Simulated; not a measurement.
**AgC (built on the sites of a database entry of TlC): a soft mode frozen in**

Which phase does AgC (built on the sites of a database entry of TlC) fall into along its unstable mode, and how much energy does it gain?

Program: an electronic-structure code. Level of theory: DFT LDA, scalar-relativistic, plane waves, PAW. Results are calculated unless marked as measured.

The structure was built from a prototype and need not be the compound's stable phase.

## 1. The starting structure

It takes space group P4/mmm (No. 123, tetragonal). The conventional cell has a = 3.045 Å, b = 3.045 Å, c = 2.645 Å, α = 90.00°, β = 90.00°, γ = 90.00°. Nearest to Ag lie 4 C at 2.15 Å. Nearest to C lie 4 Ag at 2.15 Å. Farther neighbours are not listed.

## 2. Response at finite wavevector

The cell comes from relaxations at this level that are not shown. Stability and thermal properties need the whole zone. Linear response on a 4×4×4 q mesh gives force constants as far as a supercell of that size would.

Input file input.yaml:

```yaml
crystal:
  lattice:
    - [3.0451901394, 0.0, 0.0]
    - [0.0, 3.0451901394, 0.0]
    - [0.0, 0.0, 2.6454642229]
  atoms:
    - { symbol: Ag, position: [0.0, 0.0, 0.145] }
    - { symbol: C, position: [0.5, 0.5, 0.145] }
kpoints:
  mp_grid: { grid: [12, 12, 16] }
hamiltonian:
  xc: lda
scf:
  occupations: { method: methfessel_paxton, width: 0.15 }
output:
  eigenvalues: true
phonons:
  method: dfpt
  qmesh: [4, 4, 4]
  temperatures: { t_max: 1000, t_step: 50 }
  qpath:
    path:
      - [[0.0, 0.0, 0.0], [0.0, 0.5, 0.0], [0.5, 0.5, 0.0], [0.0, 0.0, 0.0], [0.0, 0.0, 0.5], [0.0, 0.5, 0.5], [0.5, 0.5, 0.5], [0.0, 0.0, 0.5]]
      - [[0.0, 0.5, 0.0], [0.0, 0.5, 0.5]]
      - [[0.5, 0.5, 0.0], [0.5, 0.5, 0.5]]
    npoints: 10
```

The run is started by

```bash
$ dft run input.yaml --threads 4 --pin off --max-ram 7168MiB --backend cpu --events-out ev --progress --plain --runs-dir out
```

Numbers of over 12 decimals in the logs are rounded to 6 here.

The log of the run:

```text
Warning: crystal.symmetry: narrowed to the stabiliser of the run's FFT grids — unitary ops 16 → 8. A phonons.method: dfpt run fills in the rows of the dynamical matrix that it does not solve by its symmetry operations, which is exact only for operations that map its FFT grids onto themselves: filled in by any other, the frequencies could depend on the order in which like atoms are typed, or, by more than the grids' own error, on where the crystal sits among the grids' points. Excluded: 8 operations. The run can therefore solve more perturbations, solve them on more k-points, or both, and cost more. [rest of the remark cut]
Engine: dft, aarch64-unknown-linux-gnu
Pseudopotentials: kind: paw
Pseudopotential: Ag, paw, valence charge 19, recommended cutoff 420 eV (normal), Ag.paw
Pseudopotential: C, paw, valence charge 4, recommended cutoff 420 eV (normal), C.paw
Functional definition: SPW92
  exchange = slater_x
  correlation = pw_c
Crystal: 2 atoms, lattice volume = 24.532 Å³
Basis set: ecut = 420 eV, 473 PW (Γ), exchange–correlation on 48×48×36 points (8 copies of the dense FFT grid, shifted against one another)
Bands: 16, of which v1, the nominal top of the filled ones, is band 12 counted from 1 (11 counted from 0)
Symmetry: 16 space group operations
k-points: 252 of 2304 (irreducible under 8 space group operations, time reversal used)
Non-local potential: Ag, projectors of the file, l = 0: 3, l = 1: 2, l = 2: 2, l = 3: 1
Non-local potential: C, projectors of the file, l = 0: 2, l = 1: 2, l = 2: 1
PAW form: soft (Blöchl's): semilocal exchange-correlation on the pseudo side does not see the compensation charge
PAW frozen core: Ag, regenerated for the run's functional, and the local potential with it (the file was generated under x = pbe(κ = 0.804, μ = 0.219515), c = pbe(β = 0.066725))
PAW frozen core: C, regenerated for the run's functional, and the local potential with it (the file was generated under x = pbe(κ = 0.804, μ = 0.219515), c = pbe(β = 0.066725))
PAW one-centre angular grid: Ag, 590 points (default); XC on 64 Gauss nodes
PAW one-centre angular grid: C, 110 points (default); XC on 64 Gauss nodes
Initial density: superposition of atomic densities (neutral atoms: chi_scale 0, normalization atom), corrected by the library's trained network
Initial wavefunctions: pseudopotential atomic-orbital guess
Functional: x = slater, c = lda
SCF iter   1: F=—  HF=-7696.593899 eV  |F-HF|=—  |Δ(HF+E_count)|=         —  Δρ=1.38e-2  dr2=4.31e-2  ethr=1.77e-3  ⟨swp⟩=4.4  Hψ=17379  notcnv=0
preconditioner: auto → none  [metal: Δε(μ)=0.002 eV  Ē_g=12.588 eV  σ=0.150 eV  W_gap=0.01  n_scr=6 (ndim 8)  ℏωp=29.0 eV  f_vac=0.000  D(μ)=1.38/eV (n_scr^D=18)  sad-step TF]
SCF iter   2: F=—  HF=-7696.587863 eV  |F-HF|=—  |Δ(HF+E_count)|=   6.04e-3  S|Δr|=    0.00e0  Δρ=7.02e-3  dr2=1.26e-2  ethr=1.87e-4  ⟨swp⟩=1.0  Hψ=6048  notcnv=0
SCF iter   3: F=—  HF=-7696.585223 eV  |F-HF|=—  |Δ(HF+E_count)|=   2.64e-3  S|Δr|=    0.00e0  Δρ=1.02e-3  dr2=2.89e-4  ethr=5.46e-5  ⟨swp⟩=1.4  Hψ=4540  notcnv=0
SCF iter   4: F=—  HF=-7696.585164 eV  |F-HF|=—  |Δ(HF+E_count)|=   5.92e-5  S|Δr|=    0.00e0  Δρ=1.58e-4  dr2=2.76e-6  ethr=1.26e-6  ⟨swp⟩=2.4  Hψ=5383  notcnv=0
SCF iter   5: F=—  HF=-7696.585170 eV  |F-HF|=—  |Δ(HF+E_count)|=   5.66e-6  S|Δr|=    0.00e0  Δρ=1.83e-5  dr2=5.68e-8  ethr=1.20e-8  ⟨swp⟩=2.0  Hψ=6305  notcnv=0
SCF iter   6: F=—  HF=-7696.585166 eV  |F-HF|=—  |Δ(HF+E_count)|=   3.94e-6  S|Δr|=    0.00e0  Δρ=2.03e-6  dr2=7.14e-10  ethr=2.47e-10  ⟨swp⟩=2.6  Hψ=6599  notcnv=0
SCF iter   7: F=-7696.585166 eV  HF=-7696.585166 eV  |F-HF|=0.00e0  |Δ(HF+E_count)|=  2.31e-10  S|Δr|=    0.00e0  Δρ=1.64e-7  dr2=5.46e-12  ethr=1.00e-12  ⟨swp⟩=4.7  Hψ=18945  notcnv=0
SCF 1 converged in 7 iterations: F = -7696.585166 eV  dr2 = 5.46e-12
  greatest PAW one-centre occupation: 1.003 electrons in one spin orbital (limit 2), on the Ag atom at site 0 (counted from 0), in its partial waves of l = 0
phonons: the bands overlap, so this run is a metal and interpolates without the dipole-dipole term. If the crystal is really an insulator or semiconductor, its LO-TO splitting is missing
NSCF: frozen V_eff on 252 k-points
NSCF: frozen V_eff on 441 k-points
DFPT response loops at q = (0, 0, 0) (fractional): preconditioner auto → Kerker (q_TF=auto, 2.699 Å⁻¹) (partly filled bands, converged f_vac=0.000); β = 1.00, the filter's whole step (`scf.mixing.beta` (0.50) is not read by the response loops under this deck's `scf.mixing.preconditioner`; to damp them name `kerker` or `kerker_dos`, under which they read `scf.mixing.beta`, and type it under 1.00, their step now; both keys bind the ground state too); Broyden in place of MSR1
NSCF: frozen V_eff on 1568 k-points
DFPT response loops at q = (0, 0, 0.25) (fractional): mixed as the last ones told, above
NSCF: frozen V_eff on 882 k-points
DFPT response loops at q = (0, 0, -0.5) (fractional): mixed as the last ones told, above
NSCF: frozen V_eff on 1512 k-points
DFPT response loops at q = (0, 0.25, 0) (fractional): mixed as the last ones told, above
NSCF: frozen V_eff on 2688 k-points
DFPT response loops at q = (0, 0.25, 0.25) (fractional): mixed as the last ones told, above
NSCF: frozen V_eff on 1512 k-points
DFPT response loops at q = (0, 0.25, -0.5) (fractional): mixed as the last ones told, above
NSCF: frozen V_eff on 882 k-points
DFPT response loops at q = (0, -0.5, 0) (fractional): mixed as the last ones told, above
NSCF: frozen V_eff on 1568 k-points
DFPT response loops at q = (0, -0.5, 0.25) (fractional): mixed as the last ones told, above
NSCF: frozen V_eff on 882 k-points
DFPT response loops at q = (0, -0.5, -0.5) (fractional): mixed as the last ones told, above
NSCF: frozen V_eff on 2592 k-points
DFPT response loops at q = (0.25, 0.25, 0) (fractional): mixed as the last ones told, above
NSCF: frozen V_eff on 4608 k-points
DFPT response loops at q = (0.25, 0.25, 0.25) (fractional): mixed as the last ones told, above
NSCF: frozen V_eff on 2592 k-points
DFPT response loops at q = (0.25, 0.25, -0.5) (fractional): mixed as the last ones told, above
NSCF: frozen V_eff on 1512 k-points
DFPT response loops at q = (0.25, -0.5, 0) (fractional): mixed as the last ones told, above
NSCF: frozen V_eff on 2688 k-points
DFPT response loops at q = (0.25, -0.5, 0.25) (fractional): mixed as the last ones told, above
NSCF: frozen V_eff on 1512 k-points
DFPT response loops at q = (0.25, -0.5, -0.5) (fractional): mixed as the last ones told, above
NSCF: frozen V_eff on 882 k-points
DFPT response loops at q = (-0.5, -0.5, 0) (fractional): mixed as the last ones told, above
NSCF: frozen V_eff on 1568 k-points
DFPT response loops at q = (-0.5, -0.5, 0.25) (fractional): mixed as the last ones told, above
NSCF: frozen V_eff on 882 k-points
DFPT response loops at q = (-0.5, -0.5, -0.5) (fractional): mixed as the last ones told, above
SCF converged after 7 iterations
Stability not checked: this state was not tested for a lower state beside it, because cold or Methfessel-Paxton smearing, or corrected tetrahedra, fill the levels in a way that the test cannot read (fill_not_monotonic; see scf.lower_state_search)
Free energy (F): -7696.585166 eV
Harris-Foulkes:  -7696.585166 eV  (|F-HF|=0.00e0)
Internal energy: -7696.584633 eV  (E = F + TS)
E sigma→0 (E₀):  -7696.585032 eV
Entropy (-TS):   -0.000533 eV (-0.266 meV/atom)
Fermi energy:    14.635890 eV
--- Per-component energies (eV) ---
  E_band       = -269.863557
  E_kinetic    = 608.251406
  E_local      = -2580.860005  (includes V_loc(G=0)·N_el)
  E_nonlocal   = 112.954393
  E_hartree    = 1148.522261
  E_xc         = -230.251310
  E_vxc        = -292.417181  (∫ρ·V_xc dr)
  E_paw        = -3858.192186  (= ΣΔE_a)
  E_vpaw       = -414.837077  (= ΣTr[D̂ρ^β])
  E_aug_tail   = 0.000267  (compensation charges beyond the density's cutoff)
  E_ewald      = -2897.797099
  E_core_change = 0.787640  (= ΣΔE_core)
  E_smearing   = -0.000533  (= −TS)
  E_closure    = 0.000000  (closes the sum)
  Σ components = -7696.585166   (vs F -7696.585166, Δ=0.00e0)
--- Band table (eV; the first three rows and the last of 252) ---
  k-point 0: bands = [... 8 lower, 10.5687, 10.5687, 13.8408, 13.8408, 16.8190, 19.5651, 27.6388, 29.6263]
  k-point 1: bands = [... 8 lower, 10.5036, 10.5036, 13.8890, 13.8890, 16.5606, 19.6036, 27.6537, 29.7800]
  k-point 2: bands = [... 8 lower, 10.3267, 10.3267, 14.0214, 14.0214, 15.8831, 19.7107, 27.6986, 29.9886]
  k-point 251: bands = [... 8 lower, 11.2083, 12.2118, 12.2118, 12.4451, 14.0619, 20.5296, 24.2176, 25.1367]
--- Phonons (Γ-DFPT): 4 representative perturbations + reference (Σ response iterations 14) ---
  ASR residual: 8.049e-5 → 0.000e0 eV/Å²; symmetrization residual: 1.171e-7 eV/Å²
  The last average, over the group as it would stand without the narrowing to the FFT grids, took up to 6.163e-32 eV/Å² of the zone centre's force constants
  ASR residual per site (eV/Å²): 7.25e-5 8.05e-5
  Γ frequencies (cm⁻¹): 0.00 0.00 0.00 158.10 382.08 382.08
--- Phonons (arbitrary-q DFPT): 18 irreducible q on the 4×4×4 mesh ---
  q = [0.0000, 0.0000, 0.0000] (star 1, of the zone-centre solve; hermiticity 4.04e-8, symmetrization 2.40e-13, taken by the last average 1.53e-16): -0.00 0.00 0.00 158.10 382.08 382.08
  q = [0.0000, 0.0000, 0.2500] (star 2, 4 solved perturbations in 2464 linear systems a pass and spin channel, the states on 784 of 2304 k-point pairs; hermiticity 2.14e-7, symmetrization 1.55e-13, taken by the last average 8.53e-8): -274.89 40.62 40.62 152.52 362.84 362.84
  q = [0.0000, 0.0000, -0.5000] (star 1, 4 solved perturbations in 1386 linear systems a pass and spin channel, the states on 441 of 2304 k-point pairs; hermiticity 7.30e-9, symmetrization 6.41e-13, taken by the last average 4.80e-17): -535.30 59.15 59.15 217.14 283.48 283.48
  q = [0.0000, 0.2500, 0.0000] (star 4, 6 solved perturbations on 756 of 2304 k-point pairs; hermiticity 2.93e-7, symmetrization 2.92e-14, taken by the last average 2.28e-7): 35.68 93.98 104.38 131.39 423.44 451.75
  q = [0.0000, 0.2500, 0.2500] (star 8, 6 solved perturbations on 1344 of 2304 k-point pairs; hermiticity 1.51e-7, symmetrization 2.32e-14, taken by the last average 5.46e-8): -293.38 102.26 118.45 161.43 432.24 432.65
  q = [0.0000, 0.2500, -0.5000] (star 4, 6 solved perturbations on 756 of 2304 k-point pairs; hermiticity 1.16e-7, symmetrization 1.50e-14, taken by the last average 5.83e-8): -594.71 108.19 118.67 218.36 421.13 431.19
  q = [0.0000, -0.5000, 0.0000] (star 2, 6 solved perturbations on 441 of 2304 k-point pairs; hermiticity 1.72e-7, symmetrization 3.84e-12, taken by the last average 1.18e-7): 23.55 62.41 155.78 178.42 437.82 520.22
  q = [0.0000, -0.5000, 0.2500] (star 4, 6 solved perturbations on 784 of 2304 k-point pairs; hermiticity 2.65e-7, symmetrization 4.45e-14, taken by the last average 9.61e-8): -313.11 156.11 163.58 178.43 459.95 516.01
  q = [0.0000, -0.5000, -0.5000] (star 2, 6 solved perturbations on 441 of 2304 k-point pairs; hermiticity 1.69e-7, symmetrization 1.57e-14, taken by the last average 8.60e-8): -630.62 156.78 173.17 219.96 459.98 486.64
  q = [0.2500, 0.2500, 0.0000] (star 4, 4 solved perturbations in 3996 linear systems a pass and spin channel, the states on 1296 of 2304 k-point pairs; hermiticity 1.62e-7, symmetrization 9.42e-13, taken by the last average 7.79e-8): 10.71 57.91 110.83 165.42 422.45 478.16
  q = [0.2500, 0.2500, 0.2500] (star 8, 4 solved perturbations in 7104 linear systems a pass and spin channel, the states on 2304 of 2304 k-point pairs; hermiticity 1.29e-7, symmetrization 2.29e-13, taken by the last average 2.94e-8): -296.92 35.19 149.26 162.60 407.76 489.17
  q = [0.2500, 0.2500, -0.5000] (star 4, 4 solved perturbations in 3996 linear systems a pass and spin channel, the states on 1296 of 2304 k-point pairs; hermiticity 5.78e-8, symmetrization 6.04e-13, taken by the last average 1.86e-8): -619.00 43.60 144.65 213.46 384.28 490.57
  q = [0.2500, -0.5000, 0.0000] (star 4, 6 solved perturbations on 756 of 2304 k-point pairs; hermiticity 2.24e-7, symmetrization 2.17e-14, taken by the last average 1.17e-7): 76.70 98.50 103.35 114.55 452.35 475.42
  q = [0.2500, -0.5000, 0.2500] (star 8, 6 solved perturbations on 1344 of 2304 k-point pairs; hermiticity 2.44e-7, symmetrization 2.10e-14, taken by the last average 7.72e-8): -301.42 114.78 116.93 153.69 469.37 472.73
  q = [0.2500, -0.5000, -0.5000] (star 4, 6 solved perturbations on 756 of 2304 k-point pairs; hermiticity 2.13e-7, symmetrization 1.32e-14, taken by the last average 7.23e-8): -597.56 109.23 115.56 210.78 462.59 466.53
  q = [-0.5000, -0.5000, 0.0000] (star 1, 4 solved perturbations in 1386 linear systems a pass and spin channel, the states on 441 of 2304 k-point pairs; hermiticity 2.78e-8, symmetrization 5.88e-13, taken by the last average 1.56e-16): -91.57 -91.57 80.19 120.23 450.27 450.27
  q = [-0.5000, -0.5000, 0.2500] (star 2, 4 solved perturbations in 2464 linear systems a pass and spin channel, the states on 784 of 2304 k-point pairs; hermiticity 1.51e-7, symmetrization 3.59e-13, taken by the last average 7.10e-9): -299.37 -73.87 -73.87 146.93 438.59 438.59
  q = [-0.5000, -0.5000, -0.5000] (star 1, 4 solved perturbations in 1386 linear systems a pass and spin channel, the states on 441 of 2304 k-point pairs; hermiticity 8.79e-8, symmetrization 3.05e-13, taken by the last average 1.08e-16): -560.51 -112.22 -112.22 203.43 395.44 395.44
  sum rule: each row above includes the acoustic sum rule's correction from the zone centre's row sums; it moved no ω² by more than (1.35 cm⁻¹)²
  mesh force constants: q→R imaginary residual 0.00e0; ASR residual 8.049e-5 → 0.000e0 eV/Å²; symmetrization residual 3.553e-15 eV/Å²
  interpolated dispersion: 93 rows × 6 modes
  density of states and harmonic sums: on the 20×20×24 q-mesh, interpolated from the force constants of a 4×4×4 supercell (no non-analytic term)
  largest difference from the sums on the solved wave vectors: F 5.03e-3 eV, S 5.52e-6 and C_V 4.59e-6 eV/K
  zero-point energy: 0.078163 eV/cell   skipped modes (ω ≤ 0): 829, of them read as no rigid motion or as one in doubt: 826 (9.156e-1 modes/cell left out, lowest -630.62 cm⁻¹)   left out of the sums: 1.53e-1 of the cell's modes: C_V's classical limit lies that fraction below 3 k_B per atom; for a crystal, a wire or a layer, F and S can be off by more, and a phonons.interpolated_qmesh denser along its periods is the remedy for the sampling
```

Wall time 9.3 min (4 threads of Arm Neoverse V2, shared host); peak memory 2.2 GiB; 36 min of CPU time.

Numbers from this step:

```yaml
volume_per_atom: 12.27 Å³
gap_on_the_k_mesh: 0 eV
sum_rule_residual_before_enforcement: 8.05e-5 eV/Å²
lowest_frequency_on_the_path: -630.6 cm⁻¹
point_group: 4/mmm
highest_frequency_on_the_path_or_at_a_solved_wavevector: 521.4 cm⁻¹
highest_optical_mode_at_the_zone_centre_no_lo_to_term: 382.1 cm⁻¹
lowest_optical_zone_centre_mode: 158.1 cm⁻¹
lowest_mode_on_the_q_mesh_acoustic_modes_at_gamma_apart: -630.6 cm⁻¹
```

Frequencies (cm⁻¹) solved at each irreducible wavevector; negative means imaginary. Frequencies by wavevector, by row:

| q in reciprocal lattice units | star | mode 1 | mode 2 | mode 3 | mode 4 | mode 5 | mode 6 |
| --- | --- | --- | --- | --- | --- | --- | --- |
| 0 0 0 | 1 | 0 | 0 | 0 | 158.1 | 382.1 | 382.1 |
| 0 0 0.25 | 2 | -274.9 | 40.6 | 40.6 | 152.5 | 362.8 | 362.8 |
| 0 0 -0.5 | 1 | -535.3 | 59.1 | 59.1 | 217.1 | 283.5 | 283.5 |
| 0 0.25 0 | 4 | 35.7 | 94 | 104.4 | 131.4 | 423.4 | 451.8 |
| 0 0.25 0.25 | 8 | -293.4 | 102.3 | 118.5 | 161.4 | 432.2 | 432.6 |
| 0 0.25 -0.5 | 4 | -594.7 | 108.2 | 118.7 | 218.4 | 421.1 | 431.2 |
| 0 -0.5 0 | 2 | 23.6 | 62.4 | 155.8 | 178.4 | 437.8 | 520.2 |
| 0 -0.5 0.25 | 4 | -313.1 | 156.1 | 163.6 | 178.4 | 459.9 | 516 |
| 0 -0.5 -0.5 | 2 | -630.6 | 156.8 | 173.2 | 220 | 460 | 486.6 |
| 0.25 0.25 0 | 4 | 10.7 | 57.9 | 110.8 | 165.4 | 422.4 | 478.2 |
| 0.25 0.25 0.25 | 8 | -296.9 | 35.2 | 149.3 | 162.6 | 407.8 | 489.2 |
| 0.25 0.25 -0.5 | 4 | -619 | 43.6 | 144.7 | 213.5 | 384.3 | 490.6 |
| 0.25 -0.5 0 | 4 | 76.7 | 98.5 | 103.3 | 114.5 | 452.4 | 475.4 |
| 0.25 -0.5 0.25 | 8 | -301.4 | 114.8 | 116.9 | 153.7 | 469.4 | 472.7 |
| 0.25 -0.5 -0.5 | 4 | -597.6 | 109.2 | 115.6 | 210.8 | 462.6 | 466.5 |
| -0.5 -0.5 0 | 1 | -91.6 | -91.6 | 80.2 | 120.2 | 450.3 | 450.3 |
| -0.5 -0.5 0.25 | 2 | -299.4 | -73.9 | -73.9 | 146.9 | 438.6 | 438.6 |
| -0.5 -0.5 -0.5 | 1 | -560.5 | -112.2 | -112.2 | 203.4 | 395.4 | 395.4 |

Interpolated from a 4×4×4 q mesh. The phonon branches at the labelled points (cm⁻¹):

| point | branch 1 | branch 2 | branch 3 | branch 4 | branch 5 | branch 6 |
| --- | --- | --- | --- | --- | --- | --- |
| Γ | 0 | 0 | 0 | 158 | 382 | 382 |
| halfway | 36 | 94 | 104 | 131 | 423 | 452 |
| X | 24 | 62 | 156 | 178 | 438 | 520 |
| halfway | 77 | 98 | 103 | 115 | 452 | 475 |
| M | -92 | -92 | 80 | 120 | 450 | 450 |
| halfway | 11 | 58 | 111 | 165 | 422 | 478 |
| Γ | 0 | 0 | 0 | 158 | 382 | 382 |
| halfway | -275 | 41 | 41 | 152 | 363 | 363 |
| Z | -535 | 59 | 59 | 217 | 284 | 284 |
| halfway | -595 | 108 | 119 | 218 | 421 | 431 |
| R | -631 | 157 | 173 | 220 | 460 | 487 |
| halfway | -598 | 109 | 116 | 211 | 463 | 466 |
| A | -560 | -112 | -112 | 203 | 395 | 395 |
| halfway | -619 | 44 | 145 | 214 | 384 | 491 |
| Z | -535 | 59 | 59 | 217 | 284 | 284 |
| jump to X | 24 | 62 | 156 | 178 | 438 | 520 |
| halfway | -313 | 156 | 164 | 178 | 460 | 516 |
| R | -631 | 157 | 173 | 220 | 460 | 487 |
| jump to M | -92 | -92 | 80 | 120 | 450 | 450 |
| halfway | -299 | -74 | -74 | 147 | 439 | 439 |
| A | -560 | -112 | -112 | 203 | 395 | 395 |

The phonon branches as a text plot (rows in cm⁻¹):

```
    497 |    ****     **              ****     **    ******
    449 |  ************ **          *******   *  **  **********
    401 |***           *******      *      ******              **
    353 |                     **   *             **
    305 |                       ***                **
    257 |
    209 |                       *********************    **    **
    161 |*  ****       ** *** **     ****       **   ******   *
    113 | ***   **********   *      **   *     *  *  **    ***
     65 | * ************* *    *****      *    **  **      *
     17 |******   *    * ******                  **
    -31 |         *   * ***                   *
    -79 |          ***       *             * **      *     *****
   -127 |                                   *         *     *   *
   -175 |
   -223 |                                                    *
   -271 |                     *
   -319 |                                              *
   -367 |                      *                              *
   -415 |                                               *
   -463 |
   -511 |                       **                             *
   -559 |                         **       ****    **    *      *
   -607 |                           *******    ****       *
         Γ    X    M       Γ     Z     R    A      Z|X   R|M    A
```

Symmetry leaves 18 wavevectors to solve. The lowest mode among them, the acoustic zeros apart, lies at q = (0, -0.5, -0.5) and is imaginary, 630.6i cm⁻¹, so the energy falls along it.

[end of part 1 of 3]

[Logs are printed without paths, hosts, clocks, repeated set-up lines and the standing remarks that a program may print on its own settings, such as how far it seeks lower states.]

[Hosts, paths, dates, database ids (printed as entryN), source tags and the programs' standing remarks are cut or masked in the printed files.]
